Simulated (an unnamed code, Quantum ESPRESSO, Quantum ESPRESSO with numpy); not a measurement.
# Quantum ESPRESSO and the unnamed code on the carriers of GeF2 (invented, CdI2 type), part 2 of 4

Wanted: the same band-edge quantities of GeF2 (invented, CdI2 type) from two programs at one cell.

Quantum ESPRESSO 7.5 and the unnamed code; DFT LDA, scalar-relativistic, plane waves, PseudoDojo norm-conserving pseudopotentials.

So far. Step 2 (Ground state, Quantum ESPRESSO): At this level the gap is 1.84 eV on the k-mesh of the self-consistent run, which can miss the band edges.

## (3) Bands over the whole zone, Quantum ESPRESSO

Transport needs the bands over the whole zone. They are solved at fixed density on 18×18×12 points, with empty bands.

The input, nscf.in:

```
 &control
  verbosity = 'high'
    calculation='nscf',
    prefix='x',
    outdir='./tmp',
    pseudo_dir='./pseudo',
 /
 &system
  nbnd = 23
    ibrav=0,
    nat=3,
    ntyp=2,
    ecutwfc=84.0,
    occupations='fixed',
 /
 &electrons
  diago_full_acc = .true.
  diago_thr_init = 1.0d-9
    conv_thr=1.0d-12,
    mixing_beta=0.7,
    electron_maxstep=100,
 /
ATOMIC_SPECIES
 Ge     72.6300  Ge.upf
 F      18.9984  F.upf
CELL_PARAMETERS angstrom
     3.348002413    0.000000000    0.000000000
    -1.674001206    2.899455141    0.000000000
     0.000000000    0.000000000    4.191786983
ATOMIC_POSITIONS crystal
 Ge     0.000000000   0.000000000   0.000000000
 F      0.333333333   0.666666667   0.254123995
 F      0.666666667   0.333333333   0.745876005
K_POINTS automatic
 18 18 12 0 0 0
```

On the command line:

```console
$ OMP_NUM_THREADS=1 mpirun -n 4 pw.x -nk 4 -in nscf.in > nscf.out
```

Log:

```text
[banner, memory and clock lines left out]
Program PWSCF v.7.5

     Atomic positions and unit cell read from directory:
     ./tmp/x.save/

     Message from routine setup:
     using ibrav=0 with symmetry is DISCOURAGED, use correct ibrav instead

     G-vector sticks info

     bravais-lattice index     =            0
     lattice parameter (alat)  =       6.3268  a.u.
     unit-cell volume          =     274.5984 (a.u.)^3
     number of atoms/cell      =            3
     number of atomic types    =            2
     number of electrons       =        28.00
     number of Kohn-Sham states=           23
     kinetic-energy cutoff     =      84.0000  Ry
     charge density cutoff     =     336.0000  Ry
     Exchange-correlation= SLA  PW   NOGX NOGC
                           (   1   4   0   0   0   0   0)

     celldm(1)=   6.326808  celldm(2)=   0.000000  celldm(3)=   0.000000
     celldm(4)=   0.000000  celldm(5)=   0.000000  celldm(6)=   0.000000

     crystal axes: (cart. coord. in units of alat)
               a(1) = (   1.000000   0.000000   0.000000 )
               a(2) = (  -0.500000   0.866025   0.000000 )
               a(3) = (   0.000000   0.000000   1.252026 )

     reciprocal axes: (cart. coord. in units 2 pi/alat)
               b(1) = (  1.000000  0.577350 -0.000000 )
               b(2) = (  0.000000  1.154701  0.000000 )
               b(3) = (  0.000000 -0.000000  0.798705 )

     PseudoPot. # 1 for Ge read from file:
     ./pseudo/Ge.upf
     Pseudo is Norm-conserving + core correction, Zval = 14.0
     Using radial grid of 1524 points,  6 beta functions with:
                l(1) =   0
                l(2) =   0
                l(3) =   1
                l(4) =   1
                l(5) =   2
                l(6) =   2

     PseudoPot. # 2 for F  read from file:
     ./pseudo/F.upf
     Pseudo is Norm-conserving + core correction, Zval =  7.0
     Using radial grid of  824 points,  5 beta functions with:
                l(1) =   0
                l(2) =   0
                l(3) =   1
                l(4) =   1
                l(5) =   2

     atomic species   valence    mass     pseudopotential
     Ge               14.00    72.63000     Ge( 1.00)
     F                 7.00    18.99840     F ( 1.00)

     12 Sym. Ops., with inversion, found

   Cartesian axes

     site n.     atom                  positions (alat units)
         1        Ge     tau(   1) = (   0.0000000   0.0000000   0.0000000  )
         2        F      tau(   2) = (  -0.0000000   0.5773503   0.3181699  )
         3        F      tau(   3) = (   0.5000000   0.2886751   0.9338564  )

   Crystallographic axes

     site n.     atom                  positions (cryst. coord.)
         1        Ge     tau(   1) = (  0.0000000  0.0000000  0.0000000  )
         2        F      tau(   2) = (  0.3333333  0.6666667  0.2541240  )
         3        F      tau(   3) = (  0.6666667  0.3333333  0.7458760  )

     number of k points=   394
                       cart. coord. in units 2pi/alat
        k(    1) = (   0.0000000   0.0000000   0.0000000), wk =   0.0005144
        k(    2) = (   0.0000000   0.0000000   0.0665588), wk =   0.0010288
        k(    3) = (   0.0000000   0.0000000   0.1331175), wk =   0.0010288
        k(    4) = (   0.0000000   0.0000000   0.1996763), wk =   0.0010288
        k(    5) = (   0.0000000   0.0000000   0.2662351), wk =   0.0010288
        k(    6) = (   0.0000000   0.0000000   0.3327939), wk =   0.0010288
        [...]

                       cryst. coord.
        k(    1) = (   0.0000000   0.0000000   0.0000000), wk =   0.0005144
        k(    2) = (   0.0000000   0.0000000   0.0833333), wk =   0.0010288
        k(    3) = (   0.0000000   0.0000000   0.1666667), wk =   0.0010288
        k(    4) = (   0.0000000   0.0000000   0.2500000), wk =   0.0010288
        k(    5) = (   0.0000000   0.0000000   0.3333333), wk =   0.0010288
        k(    6) = (   0.0000000   0.0000000   0.4166667), wk =   0.0010288
        [...]

     Dense  grid:    28595 G-vectors     FFT dimensions: (  40,  40,  48)

     The potential is recalculated from file :
     ./tmp/x.save/charge-density

     Starting wfcs are   17 randomized atomic wfcs +    6 random wfcs

     Band Structure Calculation
     Davidson diagonalization with overlap

     Computing kpt #:     1  of    99 on this pool

     Computing kpt #:     2  of    99 on this pool

     Computing kpt #:     3  of    99 on this pool

     Computing kpt #:     4  of    99 on this pool

     Computing kpt #:     5  of    99 on this pool

     Computing kpt #:     6  of    99 on this pool

     Computing kpt #:     7  of    99 on this pool

     Computing kpt #:     8  of    99 on this pool

     Computing kpt #:     9  of    99 on this pool

     Computing kpt #:    10  of    99 on this pool

     Computing kpt #:    11  of    99 on this pool

     Computing kpt #:    12  of    99 on this pool

     Computing kpt #:    13  of    99 on this pool

     Computing kpt #:    14  of    99 on this pool

     Computing kpt #:    15  of    99 on this pool

     Computing kpt #:    16  of    99 on this pool

[...]
Computing kpt #:    92  of    99 on this pool

     Computing kpt #:    93  of    99 on this pool

     Computing kpt #:    94  of    99 on this pool

     Computing kpt #:    95  of    99 on this pool

     Computing kpt #:    96  of    99 on this pool

     Computing kpt #:    97  of    99 on this pool

     Computing kpt #:    98  of    99 on this pool

     Computing kpt #:    99  of    99 on this pool

     ethr =  1.00E-09,  avg # of iterations = 27.0

     End of band structure calculation

          k = 0.0000 0.0000 0.0000 (  3557 PWs)   bands (ev):

   -18.1997 -18.1442 -18.1442 -18.1356 -18.1356 -17.1263 -16.2568  -1.6839
     1.5141   1.5141   1.7345   1.7345   2.7324   2.9236   9.0269  12.6406
    12.6406  15.5362  19.3568  20.8204  20.8204  21.7839  25.5202

          k = 0.0000 0.0000 0.0666 (  3557 PWs)   bands (ev):

   -18.1995 -18.1442 -18.1442 -18.1356 -18.1356 -17.1140 -16.2705  -1.6804
     1.5173   1.5173   1.7339   1.7339   2.4698   3.2091   8.9418  12.6343
    12.6343  15.7050  19.4103  20.7332  20.7332  21.8037  25.3713

          k = 0.0000 0.0000 0.1331 (  3569 PWs)   bands (ev):

   -18.1989 -18.1442 -18.1442 -18.1357 -18.1357 -17.0781 -16.3102  -1.6708
     1.5263   1.5263   1.7322   1.7322   2.1659   3.5802   8.7128  12.6173
    12.6173  16.1903  19.5648  20.5100  20.5100  21.8460  25.2098

          k = 0.0000 0.0000 0.1997 (  3575 PWs)   bands (ev):

   -18.1981 -18.1442 -18.1442 -18.1357 -18.1357 -17.0221 -16.3714  -1.6567
     1.5391   1.5391   1.7293   1.7293   1.9063   3.9448   8.4023  12.5944
    12.5944  16.9433  19.8009  20.2342  20.2342  21.8686  25.1354

     [... levels at further points cut ...]
          k =-0.2778 0.5453-0.3328 (  3554 PWs)   bands (ev):

   -18.3048 -18.2455 -18.1456 -18.1352 -18.1281 -16.3609 -16.2531  -2.2738
    -0.3269  -0.1663   0.6036   2.3527   2.4381   5.8556  10.6150  11.0349
    11.5190  16.7614  17.8869  20.5900  23.0002  23.8138  24.9678

     highest occupied, lowest unoccupied level (ev):     5.9111    7.7478

     XML data file, pseudopotentials, collected wavefunctions
```

This step gave:

| Property | Result |
| --- | --- |
| gap on the band mesh | 1.837 eV |

## (4) Effective masses, Quantum ESPRESSO

Central differences along 13 directions give the curvature at each extremum. Two step lengths are used, which the caption names.

bands.in, as its differences from nscf.in of step 3:

```diff
@@ -2,3 +2,3 @@
   verbosity = 'high'
-    calculation='nscf',
+    calculation='bands',
     prefix='x',
@@ -33,3 +33,12 @@
  F      0.666666667   0.333333333   0.745876005
-K_POINTS automatic
- 18 18 12 0 0 0
+K_POINTS crystal
+ 106
+   0.000000000  0.000000000 -0.500000000 1
+   0.021314045 -0.010657023 -0.500000000 1
+   0.000000000  0.018458505 -0.500000000 1
+   0.000000000  0.000000000 -0.473314255 1
+   0.015071306  0.005516481 -0.500000000 1
+   0.015071306 -0.020587787 -0.500000000 1
+   0.015071306 -0.007535653 -0.481130329 1
+   0.015071306 -0.007535653 -0.518869671 1
+      [... 98 more points cut here ...]
```

On the command line:

```console
$ OMP_NUM_THREADS=1 mpirun -n 4 pw.x -nk 4 -in bands.in > bands.out
```

Log:

```text
[banner, memory and clock lines left out]
Program PWSCF v.7.5

     Atomic positions and unit cell read from directory:
     ./tmp/x.save/

     Message from routine setup:
     using ibrav=0 with symmetry is DISCOURAGED, use correct ibrav instead

     G-vector sticks info

     bravais-lattice index     =            0
     lattice parameter (alat)  =       6.3268  a.u.
     unit-cell volume          =     274.5984 (a.u.)^3
     number of atoms/cell      =            3
     number of atomic types    =            2
     number of electrons       =        28.00
     number of Kohn-Sham states=           23
     kinetic-energy cutoff     =      84.0000  Ry
     charge density cutoff     =     336.0000  Ry
     Exchange-correlation= SLA  PW   NOGX NOGC
                           (   1   4   0   0   0   0   0)

     celldm(1)=   6.326808  celldm(2)=   0.000000  celldm(3)=   0.000000
     celldm(4)=   0.000000  celldm(5)=   0.000000  celldm(6)=   0.000000

     crystal axes: (cart. coord. in units of alat)
               a(1) = (   1.000000   0.000000   0.000000 )
               a(2) = (  -0.500000   0.866025   0.000000 )
               a(3) = (   0.000000   0.000000   1.252026 )

     reciprocal axes: (cart. coord. in units 2 pi/alat)
               b(1) = (  1.000000  0.577350 -0.000000 )
               b(2) = (  0.000000  1.154701  0.000000 )
               b(3) = (  0.000000 -0.000000  0.798705 )

     PseudoPot. # 1 for Ge read from file:
     ./pseudo/Ge.upf
     Pseudo is Norm-conserving + core correction, Zval = 14.0
     Using radial grid of 1524 points,  6 beta functions with:
                l(1) =   0
                l(2) =   0
                l(3) =   1
                l(4) =   1
                l(5) =   2
                l(6) =   2

     PseudoPot. # 2 for F  read from file:
     ./pseudo/F.upf
     Pseudo is Norm-conserving + core correction, Zval =  7.0
     Using radial grid of  824 points,  5 beta functions with:
                l(1) =   0
                l(2) =   0
                l(3) =   1
                l(4) =   1
                l(5) =   2

     atomic species   valence    mass     pseudopotential
     Ge               14.00    72.63000     Ge( 1.00)
     F                 7.00    18.99840     F ( 1.00)

     12 Sym. Ops., with inversion, found

   Cartesian axes

     site n.     atom                  positions (alat units)
         1        Ge     tau(   1) = (   0.0000000   0.0000000   0.0000000  )
         2        F      tau(   2) = (  -0.0000000   0.5773503   0.3181699  )
         3        F      tau(   3) = (   0.5000000   0.2886751   0.9338564  )

   Crystallographic axes

     site n.     atom                  positions (cryst. coord.)
         1        Ge     tau(   1) = (  0.0000000  0.0000000  0.0000000  )
         2        F      tau(   2) = (  0.3333333  0.6666667  0.2541240  )
         3        F      tau(   3) = (  0.6666667  0.3333333  0.7458760  )

     number of k points=   106
                       cart. coord. in units 2pi/alat
        k(    1) = (   0.0000000   0.0000000  -0.3993526), wk =   0.0188679
        k(    2) = (   0.0213140  -0.0000000  -0.3993526), wk =   0.0188679
        k(    3) = (   0.0000000   0.0213140  -0.3993526), wk =   0.0188679
        k(    4) = (   0.0000000   0.0000000  -0.3780386), wk =   0.0188679
        k(    5) = (   0.0150713   0.0150713  -0.3993526), wk =   0.0188679
        k(    6) = (   0.0150713  -0.0150713  -0.3993526), wk =   0.0188679
        [...]

                       cryst. coord.
        k(    1) = (   0.0000000   0.0000000  -0.5000000), wk =   0.0188679
        k(    2) = (   0.0213140  -0.0106570  -0.5000000), wk =   0.0188679
        k(    3) = (   0.0000000   0.0184585  -0.5000000), wk =   0.0188679
        k(    4) = (   0.0000000   0.0000000  -0.4733143), wk =   0.0188679
        k(    5) = (   0.0150713   0.0055165  -0.5000000), wk =   0.0188679
        k(    6) = (   0.0150713  -0.0205878  -0.5000000), wk =   0.0188679
        [...]

     Dense  grid:    28595 G-vectors     FFT dimensions: (  40,  40,  48)

     The potential is recalculated from file :
     ./tmp/x.save/charge-density

     Starting wfcs are   17 randomized atomic wfcs +    6 random wfcs

     Band Structure Calculation
     Davidson diagonalization with overlap

     Computing kpt #:     1  of    27 on this pool

     Computing kpt #:     2  of    27 on this pool

     Computing kpt #:     3  of    27 on this pool

     Computing kpt #:     4  of    27 on this pool

     Computing kpt #:     5  of    27 on this pool

     Computing kpt #:     6  of    27 on this pool

     Computing kpt #:     7  of    27 on this pool

     Computing kpt #:     8  of    27 on this pool

     Computing kpt #:     9  of    27 on this pool

     Computing kpt #:    10  of    27 on this pool

     Computing kpt #:    11  of    27 on this pool

     Computing kpt #:    12  of    27 on this pool

     Computing kpt #:    13  of    27 on this pool

     Computing kpt #:    14  of    27 on this pool

     Computing kpt #:    15  of    27 on this pool

     Computing kpt #:    16  of    27 on this pool

[...]
Computing kpt #:    20  of    27 on this pool

     Computing kpt #:    21  of    27 on this pool

     Computing kpt #:    22  of    27 on this pool

     Computing kpt #:    23  of    27 on this pool

     Computing kpt #:    24  of    27 on this pool

     Computing kpt #:    25  of    27 on this pool

     Computing kpt #:    26  of    27 on this pool

     Computing kpt #:    27  of    27 on this pool

     ethr =  1.00E-09,  avg # of iterations = 23.2

     End of band structure calculation

          k = 0.0000 0.0000-0.3994 (  3552 PWs)   bands (ev):

   -18.1966 -18.1442 -18.1442 -18.1359 -18.1359 -16.8525 -16.5513  -1.6256
     1.5385   1.5678   1.5678   1.7205   1.7205   4.5958   7.7478  12.5496
    12.5496  19.7413  19.7561  19.7561  20.3876  21.4355  22.0273

          k = 0.0213-0.0000-0.3994 (  3584 PWs)   bands (ev):

   -18.1964 -18.1451 -18.1441 -18.1361 -18.1359 -16.8516 -16.5497  -1.6294
     1.5143   1.5658   1.5658   1.7221   1.7390   4.5977   7.7572  12.5369
    12.5515  19.6932  19.7412  19.7637  20.4020  21.4437  22.0999

          k = 0.0000 0.0213-0.3994 (  3578 PWs)   bands (ev):

   -18.1964 -18.1451 -18.1441 -18.1361 -18.1359 -16.8516 -16.5497  -1.6294
     1.5144   1.5634   1.5682   1.7220   1.7391   4.5977   7.7572  12.5369
    12.5515  19.6930  19.7412  19.7638  20.4020  21.4437  22.0999

          k = 0.0000 0.0000-0.3780 (  3564 PWs)   bands (ev):

   -18.1966 -18.1442 -18.1442 -18.1359 -18.1359 -16.8563 -16.5474  -1.6260
     1.5430   1.5673   1.5673   1.7207   1.7207   4.5864   7.7577  12.5502
    12.5502  19.6313  19.7622  19.7622  20.3886  21.4945  22.0883

     [... levels at further points cut ...]
          k = 0.3579 0.5527-0.4240 (  3545 PWs)   bands (ev):

   -18.2935 -18.2599 -18.1448 -18.1340 -18.1301 -16.3300 -16.2738  -2.2348
    -0.3124  -0.2637   0.5040   2.4314   2.4500   5.8951  10.7309  11.0585
    11.3269  16.9407  17.5645  21.4073  23.0172  23.8366  24.3968

     XML data file, pseudopotentials, collected wavefunctions
```

Numbers from this step:

* gap: 1.837 eV
* least direct gap at the extrema: 3.152 eV

Principal masses from central differences at 0.008 and 0.03 1/Å; none where several bands meet, where no mass tensor could be fitted or where the gap at the point is too small for a parabola; 0.04 and 0.08 1/Å away from Γ, extrapolated to zero step, since the plane-wave count jumps with k. Band extrema:

```
      band  point      k1      k2   k3  valleys in the zone  degeneracy  E - E_VBM (eV)  direct gap there (eV)  m1 (m_e)  m2 (m_e)  m3 (m_e)  DOS mass of one valley (m_e)  conductivity mass (m_e)  non-parabolicity (1/eV)
conduction      A       0       0  0.5                    1           1           1.837                  3.152     0.612     0.646     0.646                         0.635                    0.634                        -
   valence      H  0.3333  0.3333  0.5                    2           1               0                  4.901      1.11      1.11      5.13                          1.85                     1.51                        -
```

Cartesian directions of the cell. Directional masses, by row:

```
      band  point  branch from the edge  offset from the edge (eV)  m along 100 (m_e)  m along 010 (m_e)  m along 001 (m_e)  m along 110 (m_e)  m along 101 (m_e)  m along 011 (m_e)  m along 111 (m_e)
conduction      A                     1                          0              0.646              0.646              0.612              0.646              0.629              0.629              0.634
   valence      H                     1                          0               1.11               1.11               5.13               1.11               1.83               1.83               1.51
```

The refined gap is 1.837 eV, within a few meV of the value on the ground-state mesh.

## (5) Transport from the interpolated bands, Quantum ESPRESSO

The bands are interpolated by star functions and summed on a fine mesh. With rigid bands and one relaxation time τ, the Seebeck coefficient is free of τ and the conductivities scale with it.

This step: DFT LDA, scalar-relativistic, plane waves, PseudoDojo norm-conserving pseudopotentials (Quantum ESPRESSO with numpy post-processing).

Numbers from this step:

```yaml
hole_density_of_states_mass_at_300_k: 3.24 m_e, all valleys
electron_density_of_states_mass_at_300_k: 0.643 m_e, all valleys; rough where light
gap_used: 1.837 eV
```

Mean of the diagonal. The Seebeck coefficient by n-type doping:

```
n-type doping (cm^-3)  300 K (μV/K)  600 K (μV/K)  900 K (μV/K)
               1.0e17          -634          -726          -779
               1.0e18          -436          -527          -581
               3.0e18          -342          -433          -487
               1.0e19          -243          -331          -384
               3.0e19          -160          -240          -292
               1.0e20         -86.3          -150          -196
               3.0e20         -44.3         -85.1          -120
               1.0e21           -21         -41.7         -61.9
```

Mean of the diagonal. Table of Seebeck coefficient by p-type doping:

```
p-type doping (cm^-3)  300 K (μV/K)  600 K (μV/K)  900 K (μV/K)
               1.0e17           838           940           999
               1.0e18           640           742           810
               3.0e18           546           647           716
               1.0e19           442           544           612
               3.0e19           349           450           518
               1.0e20           249           347           415
               3.0e20           166           257           323
               1.0e21          90.8           167           229
```

Settings: bands on 18×18×12 points, 2229 star functions (5 a point), sums on 96×96×63; no shift of the gap.

The thermal density-of-states mass of electrons, 0.64 mₑ, agrees with 0.64 mₑ from the curvature and the valley count.

[end of part 2 of 4]

[Launcher and loader lines and one remark on files are left out of these logs.]

[Logs are printed without paths, hosts, clocks, repeated set-up lines and the standing remarks that a program may print on its own settings, such as how far it seeks lower states.]

[Hosts, paths, dates, database ids (printed as entryN), source tags and the programs' standing remarks are cut or masked in the printed files.]
